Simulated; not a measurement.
# Tl2PtF6 (started from the K2PtCl6 type) (Fm-3m): how robust is the cRPA U?

Aim: hold the target of a cRPA run on Tl2PtF6 (started from the K2PtCl6 type) (Fm-3m) and move one thing at a time.

Program: an electronic-structure code. Level of theory: constrained RPA on PBE, plane waves, PAW. Results are calculated unless marked as measured.

The structure was built from a prototype and need not be the compound's stable phase.

## 1. The structure

Symmetry: Fm-3m, No. 225, cubic system. Conventional cell: a = 8.862 Å, b = 8.862 Å, c = 8.862 Å, α = 90.00°, β = 90.00°, γ = 90.00°. Nearest to Tl lie 12 F at 3.14 Å. Pt has 6 F at 1.97 Å nearest. Nearest to F lie 1 Pt at 1.97 Å. Farther neighbours and most contacts between anions are not listed.

The structure was relaxed with PBE. The structure type comes from a generator and need not be one that this composition takes. The structure was generated from a model, not taken from a measurement. The runs that relaxed it are not among those shown. The program's search for lower electronic states was switched off, so nothing shows that the state found is the lowest. Spin-orbit coupling is left out unless a step names it. The default PAW set here is soft_2. Its files were made with PBE.

## 2. Base: Pt eg, bands c1 to c2, 4×4×4 mesh, medium accuracy

Constrained RPA screens the interaction with every transition except those inside the target bands, which a later many-body model would treat itself.

input.yaml

```yaml
crystal:
  lattice:
    - [4.4309057, 0.0, 4.4309057]
    - [4.4309057, 4.4309057, 0.0]
    - [0.0, 4.4309057, 4.4309057]
  atoms:
    - { symbol: Tl, position: [0.25, 0.25, 0.25] }
    - { symbol: Tl, position: [0.75, 0.75, 0.75] }
    - { symbol: Pt, position: [0.0, 0.0, 0.0] }
    - { symbol: F, position: [0.2218631043, 0.2218631043, 0.7781368957] }
    - { symbol: F, position: [0.7781368957, 0.7781368957, 0.2218631043] }
    - { symbol: F, position: [0.2218631043, 0.7781368957, 0.2218631043] }
    - { symbol: F, position: [0.7781368957, 0.2218631043, 0.7781368957] }
    - { symbol: F, position: [0.7781368957, 0.2218631043, 0.2218631043] }
    - { symbol: F, position: [0.2218631043, 0.7781368957, 0.7781368957] }
kpoints:
  mp_grid: { grid: [4, 4, 4] }
hamiltonian:
  xc: pbe
scf:
  occupations: { method: gaussian, width: 0.08 }
  n_extra_bands: 19
  max_iter: 150
  lower_state_search: "off"
output:
  crpa:
    kmesh: [4, 4, 4]
    target_bands: [c1, c2]
    projections: [{ species: Pt, l: d, shell: 5, orbitals: [dz2, dx2-y2] }]
  local_orbitals:
    kmesh: [8, 8, 8]
    orbitals: [{ species: Pt, l: d, shell: 5, orbitals: [dz2, dx2-y2] }]
    window: { bands: [c1, c2] }
    seedname: lo
```

On the command line:

```sh
$ dft run input.yaml --threads 4 --pin off --max-ram 14745MiB --backend cpu --events-out ev --progress --plain --runs-dir out
```

Numbers of over 12 decimals in the logs are rounded to 6 here.

Output:

```text
scf.n_extra_bands = 19 over 43 filled bands (N_el = 86.0): the run solves 62 bands
Engine: dft, aarch64-unknown-linux-gnu
Pseudopotentials: kind: paw
Pseudopotential: Tl, paw, valence charge 13, recommended cutoff 420 eV (normal), Tl.paw
Pseudopotential: Pt, paw, valence charge 18, recommended cutoff 420 eV (normal), Pt.paw
Pseudopotential: F, paw, valence charge 7, recommended cutoff 420 eV (normal), F.paw
Functional definition: PBE
  parameter kappa = 0.804
  parameter beta = 0.066725
  exchange = pbe_x(kappa = kappa, mu = beta*pi^2/3)
  correlation = pbe_c(beta = beta)
Crystal: 9 atoms, lattice volume = 173.983 Å³
Basis set: ecut = 420 eV, 3479 PW (Γ)
Bands: 62, of which v1, the nominal top of the filled ones, is band 43 counted from 1 (42 counted from 0)
Symmetry: 48 space group operations
Space group: Fm-3m (ITA 225), of the structure as read, at distance tolerance 5.6e-5 Å
k-points: 8 of 64
Non-local potential: Tl, projectors of the file, l = 0: 2, l = 1: 2, l = 2: 2, l = 3: 1
Non-local potential: Pt, projectors of the file, l = 0: 3, l = 1: 2, l = 2: 2, l = 3: 1
Non-local potential: F, projectors of the file, l = 0: 2, l = 1: 2, l = 2: 1
PAW form: soft (Blöchl's): semilocal exchange-correlation on the pseudo side does not see the compensation charge
PAW one-centre angular grid: Tl, 590 points (default); XC on 64 Gauss nodes
PAW one-centre angular grid: Pt, 590 points (default); XC on 64 Gauss nodes
PAW one-centre angular grid: F, 110 points (default); XC on 64 Gauss nodes
Initial density: superposition of atomic densities (neutral atoms: chi_scale 0, normalization atom), corrected by the library's trained network
Initial wavefunctions: pseudopotential atomic-orbital guess
Functional: x = pbe(κ = 0.804, μ = 0.219515), c = pbe(β = 0.066725)
SCF iter   1: F=—  HF=-40259.991168 eV  |F-HF|=—  |Δ(HF+E_count)|=         —  Δρ=1.84e-3  dr2=3.02e-3  ethr=1.77e-3  ⟨swp⟩=5.6  Hψ=1877  notcnv=0  defer=60
preconditioner: auto → Resta (q_TF=auto, 2.426 Å⁻¹)  ε∞=3.1  [insulator: Δε(μ)=2.393 eV  Ē_g=16.968 eV  σ=0.080 eV  W_gap=1.00  n_scr=50 (ndim 8)  ℏωp=24.9 eV  f_vac=0.176  D(μ)=0.00/eV (n_scr^D=0)  ε∞_Penn≈3.1]
SCF iter   2: F=—  HF=-40259.994032 eV  |F-HF|=—  |Δ(HF+E_count)|=   2.86e-3  Δρ=9.15e-4  dr2=4.99e-4  ethr=3.51e-6  ⟨swp⟩=2.6  Hψ=965  notcnv=0  defer=71
SCF iter   3: F=—  HF=-40259.994385 eV  |F-HF|=—  |Δ(HF+E_count)|=   3.53e-4  Δρ=2.88e-4  dr2=1.06e-4  ethr=5.80e-7  ⟨swp⟩=2.1  Hψ=667  notcnv=0  defer=71
SCF iter   4: F=—  HF=-40259.994412 eV  |F-HF|=—  |Δ(HF+E_count)|=   2.71e-5  Δρ=1.15e-4  dr2=2.37e-5  ethr=1.23e-7  ⟨swp⟩=2.0  Hψ=702  notcnv=0  defer=71
SCF iter   5: F=—  HF=-40259.994411 eV  |F-HF|=—  |Δ(HF+E_count)|=   1.25e-6  Δρ=3.13e-5  dr2=2.57e-6  ethr=2.76e-8  ⟨swp⟩=2.0  Hψ=576  notcnv=0  defer=71
SCF iter   6: F=—  HF=-40259.994410 eV  |F-HF|=—  |Δ(HF+E_count)|=   6.08e-7  Δρ=1.35e-5  dr2=4.22e-7  ethr=2.99e-9  ⟨swp⟩=2.0  Hψ=586  notcnv=0  defer=71
SCF iter   7: F=-40259.994410 eV  HF=-40259.994410 eV  |F-HF|=1.03e-8  |Δ(HF+E_count)|=   1.65e-7  Δρ=2.94e-6  dr2=2.24e-8  ethr=1.16e-10  ⟨swp⟩=11.1  Hψ=1985  notcnv=0
SCF 1 converged in 7 iterations: F = -40259.994410 eV  dr2 = 2.24e-8
[...]
NSCF: frozen V_eff on 32 k-points
NSCF: frozen V_eff on 8 k-points
[...]
cRPA screening: q 1/64
cRPA screening: q 2/64
cRPA screening: q 10/64 (q-point 3)
cRPA screening: q 14/64 (q-point 6)
cRPA screening: q 20/64 (q-point 7)
cRPA screening: q 44/64 (q-point 8)
cRPA screening: q 56/64 (q-point 11)
cRPA screening: q 59/64 (q-point 28)
SCF converged after 7 iterations
Free energy (F): -40259.994410 eV
Harris-Foulkes:  -40259.994410 eV  (|F-HF|=1.03e-8)
Internal energy: -40259.994410 eV  (E = F + TS)
E sigma→0 (E₀):  -40259.994410 eV
Fermi energy:    4.647300 eV
--- Per-component energies (eV) ---
  E_band       = -806.703631
  E_kinetic    = 2524.810548
  E_local      = -9834.574709  (includes V_loc(G=0)·N_el)
  E_nonlocal   = 1275.932674
  E_hartree    = 3818.630940
  E_xc         = -1198.021411
  E_vxc        = -1194.045782  (∫ρ·V_xc dr)
  E_paw        = -30976.264612  (= ΣΔE_a)
  E_vpaw       = -1216.096486  (= ΣTr[D̂ρ^β])
  E_aug_tail   = 0.012546  (compensation charges beyond the density's cutoff)
  E_ewald      = -5870.520387
  E_smearing   = -0.000000  (= −TS)
  E_closure    = 0.000000  (closes the sum)
  Σ components = -40259.994410   (vs F -40259.994410, Δ=0.00e0)
--- Band table (eV; the first three rows and the last of 8) ---
  k-point 0: bands = [... 39 lower, 1.3242, 3.0103, 3.0103, 3.0103, 6.3244, 6.3244, 9.2793, 9.2793, ... 15 higher]
  k-point 1: bands = [... 39 lower, 1.5436, 3.0928, 3.0928, 3.2123, 6.2697, 6.2697, 8.8404, 9.2631, ... 15 higher]
  k-point 2: bands = [... 39 lower, 2.0800, 3.1701, 3.1701, 3.4165, 6.2147, 6.2147, 8.5057, 8.6672, ... 15 higher]
  k-point 7: bands = [... 39 lower, 1.9020, 3.2898, 3.3784, 3.3784, 5.9986, 6.2365, 7.6792, 8.1111, ... 15 higher]
--- cRPA (band scheme, projected local orbitals): target bands 44..45 (1-based), 2 Wannier function(s), 4×4×4 mesh, 90 bands' worth read of 95 solved, ecut_chi 136.0 eV, v(q+G=0) probe_charge, pair densities all_electron ---
  bands read: the sum over 90 bands ends inside a degenerate multiplet in 13 slots, whose members it reads at an even weight; the widest, k=0: bands 89 to 91 (counted from 1) at 2/3 each
  χ-basis size per q: N_G = 609..636
  window electrons = 0.0000, filled by tetrahedron_uncorrected; constrained ε̄⁻¹(q = 0, 0) head = 0.378033; min gauge Gram eig = 0.4849
  Kanamori averages over each shell's own Wannier functions (sites counted from 0, functions from 1):
    Site 2, 5D, 2 of 5 d orbitals (Wannier functions 1, 2; wannier90's mr 1, 4):
      screened: U = 4.5409 eV, U' = 3.7662 eV, J = 0.3874 eV
      screened, to within: U = 5.4e-3 eV, U' = 5.4e-3 eV, J = 5.6e-4 eV
      bare: V = 11.4852 eV, V' = 10.1285 eV, J = 0.6783 eV
  Hermiticity witness max|P − P†| over intra, direct and exchange elements: 5.33e-15 eV (screened), 3.55e-15 eV (bare)
  Reality witness max|Im| over intra, direct and exchange elements: 1.58e-20 eV (screened), 5.51e-20 eV (bare)
```

The job ended after 1.9 min (4 threads of Arm Neoverse V1, shared host; peak memory 1.3 GiB).

The column dr2 measures how far the density is from self-consistency, as an energy; F and HF (Harris–Foulkes) agree once it is small.

This step gave:

```yaml
u: 4.541 eV
u_prime_inter_orbital: 3.766 eV
j: 0.3874 eV
bare_v: 11.49 eV
bare_j: 0.6783 eV
stated_bound_on_u: 0.005321 eV
u_over_bare_v: 0.3954
electrons_in_the_window: 0
head_of_the_constrained_inverse_dielectric_matrix: 0.3780
least_eigenvalue_of_the_projection_s_overlap: 0.4849
target_functions: 2
bands_in_the_sums: 90
r_m_s_miss_of_the_model_bands: 2.88e-5 eV
width_of_the_target_bands: 0.4852 eV
weight_of_the_projected_orbitals_in_the_window: 0.5217
```

On the Pt eg shell, screening brings the on-site interaction from 11.5 eV down to U = 4.54 eV.

## 3. Changed: 2×2×2 mesh

input.yaml: that of step 2 with these lines changed.

```diff
@@ -26,9 +26,4 @@
   crpa:
-    kmesh: [4, 4, 4]
+    kmesh: [2, 2, 2]
     target_bands: [c1, c2]
     projections: [{ species: Pt, l: d, shell: 5, orbitals: [dz2, dx2-y2] }]
-  local_orbitals:
-    kmesh: [8, 8, 8]
-    orbitals: [{ species: Pt, l: d, shell: 5, orbitals: [dz2, dx2-y2] }]
-    window: { bands: [c1, c2] }
-    seedname: lo
```

Output:

```text
[...]
Crystal: 9 atoms, lattice volume = 173.983 Å³
Basis set: ecut = 420 eV, 3479 PW (Γ)
Bands: 62, of which v1, the nominal top of the filled ones, is band 43 counted from 1 (42 counted from 0)
Symmetry: 48 space group operations
[...]
k-points: 8 of 64
[...]
SCF iter   1: F=—  HF=-40259.991168 eV  |F-HF|=—  |Δ(HF+E_count)|=         —  Δρ=1.84e-3  dr2=3.02e-3  ethr=1.77e-3  ⟨swp⟩=5.6  Hψ=1877  notcnv=0  defer=60
[...]
SCF iter   7: F=-40259.994410 eV  HF=-40259.994410 eV  |F-HF|=1.03e-8  |Δ(HF+E_count)|=   1.65e-7  Δρ=2.94e-6  dr2=2.24e-8  ethr=1.16e-10  ⟨swp⟩=11.1  Hψ=1985  notcnv=0
SCF 1 converged in 7 iterations: F = -40259.994410 eV  dr2 = 2.24e-8
[...]
NSCF: frozen V_eff on 3 k-points
[...]
cRPA screening: q 1/8
cRPA screening: q 2/8
cRPA screening: q 6/8 (q-point 4)
SCF converged after 7 iterations
Free energy (F): -40259.994410 eV
[...]
Internal energy: -40259.994410 eV  (E = F + TS)
E sigma→0 (E₀):  -40259.994410 eV
Fermi energy:    4.647300 eV
[...]
--- Band table (eV; the first three rows and the last of 8) ---
  k-point 0: bands = [... 39 lower, 1.3242, 3.0103, 3.0103, 3.0103, 6.3244, 6.3244, 9.2793, 9.2793, ... 15 higher]
  k-point 1: bands = [... 39 lower, 1.5436, 3.0928, 3.0928, 3.2123, 6.2697, 6.2697, 8.8404, 9.2631, ... 15 higher]
  k-point 2: bands = [... 39 lower, 2.0800, 3.1701, 3.1701, 3.4165, 6.2147, 6.2147, 8.5057, 8.6672, ... 15 higher]
  k-point 7: bands = [... 39 lower, 1.9020, 3.2898, 3.3784, 3.3784, 5.9986, 6.2365, 7.6792, 8.1111, ... 15 higher]
[...]
χ-basis size per q: N_G = 609..636
[...]
Site 2, 5D, 2 of 5 d orbitals (Wannier functions 1, 2; wannier90's mr 1, 4):
      screened: U = 4.5155 eV, U' = 3.7464 eV, J = 0.3845 eV
      screened, to within: U = 1.6e-2 eV, U' = 1.6e-2 eV, J = 1.8e-3 eV
      bare: V = 11.5187 eV, V' = 10.1762 eV, J = 0.6712 eV
[...]
```

Elapsed: 14 s, on 4 threads; peak memory 1 GiB; 50 s of CPU time.

Numbers from this step:

* U: 4.515 eV
* U prime (inter-orbital): 3.746 eV
* J: 0.3845 eV
* bare V: 11.52 eV
* bare J: 0.6712 eV
* stated bound on U: 0.01548 eV
* U over bare V: 0.3920
* electrons in the window: 0
* head of the constrained inverse dielectric matrix: 0.3662
* least eigenvalue of the projection's overlap: 0.4849
* target functions: 2
* bands in the sums: 90
* width of the target bands: 0.4852 eV
* weight of the projected orbitals in the window: 0.5217

On the Pt eg shell, screening brings the on-site interaction from 11.5 eV down to U = 4.52 eV.

## 4. Changed: accuracy high

input.yaml: that of step 3 with these lines changed.

```diff
@@ -26,4 +26,5 @@
   crpa:
-    kmesh: [2, 2, 2]
+    kmesh: [4, 4, 4]
     target_bands: [c1, c2]
     projections: [{ species: Pt, l: d, shell: 5, orbitals: [dz2, dx2-y2] }]
+    accuracy: high
```

Output:

```text
[...]
Crystal: 9 atoms, lattice volume = 173.983 Å³
Basis set: ecut = 420 eV, 3479 PW (Γ)
Bands: 62, of which v1, the nominal top of the filled ones, is band 43 counted from 1 (42 counted from 0)
Symmetry: 48 space group operations
[...]
k-points: 8 of 64
[...]
k-point 7: bands = [... 39 lower, 1.9020, 3.2898, 3.3784, 3.3784, 5.9986, 6.2365, 7.6792, 8.1111, ... 15 higher]
[...]
χ-basis size per q: N_G = 609..636
[...]
Site 2, 5D, 2 of 5 d orbitals (Wannier functions 1, 2; wannier90's mr 1, 4):
      screened: U = 4.5412 eV, U' = 3.7664 eV, J = 0.3874 eV
      screened, to within: U = 7.6e-4 eV, U' = 7.6e-4 eV, J = 6.0e-5 eV
      bare: V = 11.4852 eV, V' = 10.1285 eV, J = 0.6783 eV
[...]
[key lines of the parts left out:]
SCF converged after 7 iterations
Free energy (F): -40259.994410 eV
Fermi energy:    4.647300 eV
```

Wall time 2.1 min (4 threads); peak memory 1.4 GiB.

This step gave:

```
U                                                 : 4.541 eV
U prime (inter-orbital)                           : 3.766 eV
J                                                 : 0.3874 eV
bare V                                            : 11.49 eV
bare J                                            : 0.6783 eV
stated bound on U                                 : 7.52e-4 eV
U over bare V                                     : 0.3954
electrons in the window                           : 0
head of the constrained inverse dielectric matrix : 0.3780
least eigenvalue of the projection's overlap      : 0.4849
target functions                                  : 2
bands in the sums                                 : 90
width of the target bands                         : 0.4852 eV
weight of the projected orbitals in the window    : 0.5217
```

On the Pt eg shell, screening brings the on-site interaction from 11.5 eV down to U = 4.54 eV.

## 5. Changed: accuracy low

input.yaml: that of step 4 with these lines changed.

```diff
@@ -29,2 +29,2 @@
     projections: [{ species: Pt, l: d, shell: 5, orbitals: [dz2, dx2-y2] }]
-    accuracy: high
+    accuracy: low
```

Output:

```text
[...]
Crystal: 9 atoms, lattice volume = 173.983 Å³
Basis set: ecut = 420 eV, 3479 PW (Γ)
Bands: 62, of which v1, the nominal top of the filled ones, is band 43 counted from 1 (42 counted from 0)
Symmetry: 48 space group operations
[...]
k-points: 8 of 64
[...]
k-point 7: bands = [... 39 lower, 1.9020, 3.2898, 3.3784, 3.3784, 5.9986, 6.2365, 7.6792, 8.1111, ... 15 higher]
[...]
χ-basis size per q: N_G = 609..636
[...]
Site 2, 5D, 2 of 5 d orbitals (Wannier functions 1, 2; wannier90's mr 1, 4):
      screened: U = 4.5400 eV, U' = 3.7652 eV, J = 0.3874 eV
      screened, to within: U = 6.3e-2 eV, U' = 6.3e-2 eV, J = 5.9e-3 eV
      bare: V = 11.4852 eV, V' = 10.1285 eV, J = 0.6783 eV
[...]
[key lines of the parts left out:]
SCF converged after 7 iterations
Free energy (F): -40259.994410 eV
Fermi energy:    4.647300 eV
```

Wall time 68 s (4 threads); peak memory 1.3 GiB.

This step gave:

```
U                                                 : 4.540 eV
U prime (inter-orbital)                           : 3.765 eV
J                                                 : 0.3874 eV
bare V                                            : 11.49 eV
bare J                                            : 0.6783 eV
stated bound on U                                 : 0.06223 eV
U over bare V                                     : 0.3953
electrons in the window                           : 0
head of the constrained inverse dielectric matrix : 0.3781
least eigenvalue of the projection's overlap      : 0.4849
target functions                                  : 2
bands in the sums                                 : 90
width of the target bands                         : 0.4852 eV
weight of the projected orbitals in the window    : 0.5217
```

On the Pt eg shell, screening brings the on-site interaction from 11.5 eV down to U = 4.54 eV.

## 6. Changed: more bands than orbitals

input.yaml: that of step 5 with these lines changed.

```diff
@@ -27,4 +27,3 @@
     kmesh: [4, 4, 4]
-    target_bands: [c1, c2]
+    target_bands: [c1, c3]
     projections: [{ species: Pt, l: d, shell: 5, orbitals: [dz2, dx2-y2] }]
-    accuracy: low
```

Output:

```text
Error: invalid value for `output.crpa.projections`: 2 orbital(s) selected but the target window spans 3 band(s); name one orbital per band of it
```

Elapsed: 0.05 s, on 4 threads; peak memory 0.082 GiB.

The program refused the input before any cycle.

The program's message: “Error: invalid value for `output.crpa.projections`: 2 orbital(s) selected but the target window spans 3 band(s); name one orbital per band of it”

The fault put into this input: more bands than orbitals.

(Continued in part 2 of 2.)

[Paths, hosts, dates, memory and timing lines, banners, echoed tables and standing remarks are left out of the program output.]

[Logs are printed without paths, hosts, clocks, repeated set-up lines and the standing remarks that a program may print on its own settings, such as how far it seeks lower states.]

[Runs of the session that timed out or met a known fault of the program may be left out.]

[Hosts, paths, dates, database ids (printed as entryN), source tags and the programs' standing remarks are cut or masked in the printed files.]
